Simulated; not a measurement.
**AlNO4 (built on the sites of a database entry of AlAsO4): relaxing the cell for a phonon run**

Task: relax AlNO4 (built on the sites of a database entry of AlAsO4) tightly.

Method: DFT r2SCAN, scalar-relativistic, plane waves, PAW.

Most raw output is cut from this account.

The structure was built from a prototype and need not be the compound's stable phase.

### Step 1. The starting structure

Symmetry: I-4, No. 82, tetragonal system. Conventional cell: a = 4.475 Å, b = 4.475 Å, c = 6.065 Å, α = 90.00°, β = 90.00°, γ = 90.00°. Al has 4 O at 1.75 Å nearest. Nearest to N lie 4 O at 1.88 Å. Nearest to O lie 1 Al at 1.75 Å. Farther neighbours and most contacts between anions are not listed.

### Step 2. A coarse first look

A quick single point on a coarse mesh tells whether the cell has a gap and how far it is from rest, which sets the k mesh and smearing that follow.

The input, input.yaml:

```yaml
crystal:
  lattice:
    - [-2.23774, 2.23774, 3.03236]
    - [2.23774, -2.23774, 3.03236]
    - [2.23774, 2.23774, -3.03236]
  atoms:
    - { symbol: Al, position: [0.0, 0.0, 0.0] }
    - { symbol: "N", position: [0.25, 0.75, 0.5] }
    - { symbol: O, position: [0.389, 0.35, 0.503] }
    - { symbol: O, position: [0.65, 0.153, 0.039] }
    - { symbol: O, position: [0.847, 0.886, 0.497] }
    - { symbol: O, position: [0.114, 0.611, 0.961] }
kpoints:
  mp_grid: { grid: [6, 6, 6] }
hamiltonian:
  xc: r2scan
scf:
  occupations: { method: gaussian, width: 0.1 }
output:
  forces: true
  stress: true
  eigenvalues: true
```

On the command line:

```
$ dft run input.yaml --threads 8 --pin off --max-ram 14336MiB --backend cpu --events-out ev --progress --plain --runs-dir out
```

The job ended after 1.8 s (8 threads of Intel Xeon Platinum 8259CL at 2.50GHz (Skylake/Cascade Lake), shared host; peak memory 0.62 GiB; 12 s of CPU time).

This step gave:

- pressure: -11.04 GPa
- volume per atom: 10.12 Å³
- gap on the k-mesh: 0 eV

The coarse mesh shows no gap and a pressure of -11.0 GPa.

### Step 3. Coarse relaxation

The start is far from rest, so a relaxation with loose tolerances brings it close first.

input.yaml, as its differences from that of step 2:

```diff
@@ -22 +22,6 @@
   eigenvalues: true
+relax:
+  adjacent_minimum: "off"
+  f_tol: 0.05
+  max_steps: 80
+  cell: { stress_tol: 0.5 }
```

Elapsed: 16 s, on 8 threads; peak memory 0.73 GiB; 1.8 min of CPU time.

The steps of the relaxation:

```
step  energy less that of the first step (eV)  largest force component (eV/Å)  pressure (GPa)  volume (Å³)
   1                                   0.0000                          3.0796          -11.04        60.74
   2                                  -3.6725                          3.2725          -17.49        60.64
   3                                  -7.3037                          2.6694          -11.78        58.31
   4                                  -7.7409                          3.3915           19.67        57.56
   5                                  -8.4897                          0.9362            6.99        60.22
   6                                  -8.6170                          0.1188           -0.41        64.58
   7                                  -8.6221                          0.0954           -0.10        64.72
   8                                  -8.6234                          0.0294           -0.20        65.03
  9*                                  -8.6264                          0.0305           -0.17        65.03
```

Relaxation steps marked * repeat the geometry before them on a plane-wave basis chosen anew for their cell, so energy and pressure can jump there.

The run keeps the 4 symmetry operations that it works with, so distortions that break them were not tested.

```
conventional cell, symmetrised  before  after  change
                         a (Å)   4.475  4.493  +0.4 %
                         b (Å)   4.475  4.493  +0.4 %
                         c (Å)   6.065  6.443  +6.2 %
              volume (Å³/atom)   10.12  10.84  +7.1 %
```

The atoms that moved most (Å, as changes of fractional coordinates times the final cell):

```
atom      dx      dy      dz  length
  O4  -0.486  -0.335  -0.090   0.598
  O3   0.335  -0.486   0.090   0.598
  O5  -0.335   0.486   0.090   0.598
  O6   0.486   0.335  -0.090   0.598
```

Final coordinates:

```
Al N O
1.0
    -2.24641    2.24641    3.22142
     2.24641   -2.24641    3.22142
     2.24641    2.24641   -3.22142
Al N O
1 1 4
Direct
  0.00000 0.00000 0.00000
  0.25000 0.75000 0.50000
  0.29473 0.43861 0.46941
  0.56139 0.03080 0.85612
  0.96920 0.82532 0.53059
  0.17468 0.70527 0.14388
```

This step gave:

* pressure: -0.1714 GPa
* gap on the k-mesh: 6.730 eV
* volume per atom: 10.84 Å³
* direct gap on mesh: 7.309 eV

In this step the volume went from 10.12 to 10.84 Å³/atom.

### Step 4. Bringing the structure to rest

The cell and atoms are relaxed, since residual forces and stress would shift the frequencies.

The input, input.yaml:

```yaml
crystal:
  lattice:
    - [-2.2464105111, 2.2464105111, 3.2214215596]
    - [2.2464105111, -2.2464105111, 3.2214215596]
    - [2.2464105111, 2.2464105111, -3.2214215596]
  atoms:
    - { symbol: Al, position: [0.0, 0.0, 0.0] }
    - { symbol: "N", position: [0.25, 0.75, 0.5] }
    - { symbol: O, position: [0.2947295362, 0.4386085126, 0.4694081405] }
    - { symbol: O, position: [0.5613914874, 0.0307996279, -0.1438789764] }
    - { symbol: O, position: [0.9692003721, 0.8253213957, 0.5305918595] }
    - { symbol: O, position: [0.1746786043, 0.7052704638, 1.1438789764] }
kpoints:
  mp_grid: { grid: [6, 6, 6] }
hamiltonian:
  xc: r2scan
scf:
  occupations: { method: gaussian, width: 0.02 }
output:
  forces: true
  stress: true
  eigenvalues: true
relax:
  adjacent_minimum: "off"
  f_tol: 0.005
  max_steps: 80
  cell: { stress_tol: 0.05 }
```

Run time: 6.8 s. Hardware: 8 threads; peak memory 0.74 GiB.

The steps of the relaxation:

```
step  energy less that of the first step (eV)  largest force component (eV/Å)  pressure (GPa)  volume (Å³)
   1                                   0.0000                          0.0304           -0.17        65.03
   2                                  -0.0002                          0.0171           -0.10        65.03
   3                                  -0.0004                          0.0031            0.00        65.08
  4*                                  -0.0004                          0.0031            0.00        65.08
```

Relaxation steps marked * repeat the geometry before them on a plane-wave basis chosen anew for their cell, so energy and pressure can jump there.

The run keeps the 4 symmetry operations that it works with, so distortions that break them were not tested.

```
conventional cell, symmetrised  before  after  change
                         a (Å)   4.493  4.504  +0.2 %
                         b (Å)   4.493  4.504  +0.2 %
                         c (Å)   6.443  6.416  -0.4 %
              volume (Å³/atom)   10.84  10.85  +0.1 %
```

The relaxed structure:

```
Al N O
1.0
    -2.25194    2.25194    3.20819
     2.25194   -2.25194    3.20819
     2.25194    2.25194   -3.20819
Al N O
1 1 4
Direct
  0.00000 0.00000 0.00000
  0.25000 0.75000 0.50000
  0.29309 0.43842 0.46885
  0.56158 0.03043 0.85467
  0.96957 0.82424 0.53115
  0.17576 0.70691 0.14533
```

Numbers from this step:

```yaml
pressure: 0.002138 GPa
volume_per_atom: 10.85 Å³
direct_gap_on_mesh: 7.318 eV
```

In this step the volume went from 10.84 to 10.85 Å³/atom.

### Step 5. Tight relaxation

Phonons need a cell at rest on their own settings, so the relaxation is repeated with tight tolerances on forces and stress, using the mesh and the filling of the phonon run that follows.

The input, input.yaml:

```yaml
crystal:
  lattice:
    - [-2.2519373012, 2.2519373012, 3.2081877892]
    - [2.2519373012, -2.2519373012, 3.2081877892]
    - [2.2519373012, 2.2519373012, -3.2081877892]
  atoms:
    - { symbol: Al, position: [0.0, 0.0, 0.0] }
    - { symbol: "N", position: [0.25, 0.75, 0.5] }
    - { symbol: O, position: [0.2930905123, 0.4384211331, 0.4688479058] }
    - { symbol: O, position: [0.5615788669, 0.0304267727, -0.1453306208] }
    - { symbol: O, position: [0.9695732273, 0.8242426065, 0.5311520942] }
    - { symbol: O, position: [0.1757573935, 0.7069094877, 1.1453306208] }
kpoints:
  mp_grid: { grid: [8, 8, 8] }
hamiltonian:
  xc: r2scan
scf:
  occupations: { method: fixed }
output:
  forces: true
  stress: true
  eigenvalues: true
relax:
  adjacent_minimum: "off"
  f_tol: 0.001
  max_steps: 60
  cell: { stress_tol: 0.01 }
```

Elapsed: 13 s, on 8 threads; peak memory 0.81 GiB.

Step by step:

```
step  energy less that of the first step (eV)  largest force component (eV/Å)  pressure (GPa)  volume (Å³)
   1                                   0.0000                          0.0031            0.00        65.08
   2                                   0.0000                          0.0023            0.00        65.07
   3                                   0.0000                          0.0010            0.00        65.05
  4*                                   0.0000                          0.0010            0.00        65.05
```

Relaxation steps marked * repeat the geometry before them on a plane-wave basis chosen anew for their cell, so energy and pressure can jump there.

The run keeps the 4 symmetry operations that it works with, so distortions that break them were not tested.

```
conventional cell, symmetrised  before  after  change
                         a (Å)   4.504  4.506  +0.0 %
                         b (Å)   4.504  4.506  +0.0 %
                         c (Å)   6.416  6.409  -0.1 %
              volume (Å³/atom)   10.85  10.84  -0.0 %
```

Final coordinates:

```
Al N O
1.0
    -2.25281    2.25281    3.20448
     2.25281   -2.25281    3.20448
     2.25281    2.25281   -3.20448
Al N O
1 1 4
Direct
  0.00000 0.00000 0.00000
  0.25000 0.75000 0.50000
  0.29302 0.43839 0.46893
  0.56161 0.03054 0.85463
  0.96946 0.82409 0.53107
  0.17591 0.70698 0.14537
```

This step gave:

```
pressure           : 0.004692 GPa
volume per atom    : 10.84 Å³
direct gap on mesh : 7.322 eV
```

The largest force component left is 0.97 meV/Å and the pressure is 0.005 GPa, within the tolerances set. The cell now holds 10.84 Å³/atom.

### Step 6. What came out

| Quantity | Value |
| --- | --- |
| space group after relaxation (within 0.01 Å) | I-4 |
| lattice constant a | 4.506 Å |
| lattice constant b | 4.506 Å |
| lattice constant c | 6.409 Å |
| volume per atom | 10.8 Å³ |
| gap on the k-mesh | 6.73 eV |

In words: The largest force component left is 0.97 meV/Å and the pressure is 0.005 GPa, within the tolerances set. The cell now holds 10.84 Å³/atom. The relaxation keeps the symmetry of its start, so it says nothing on stability against lower symmetry. The starting cell was built on a prototype and not taken from a measurement, so the phase need not exist.

[Logs are printed without paths, hosts, clocks, repeated set-up lines and the standing remarks that a program may print on its own settings, such as how far it seeks lower states.]

[Hosts, paths, dates, database ids (printed as entryN), source tags and the programs' standing remarks are cut or masked in the printed files.]
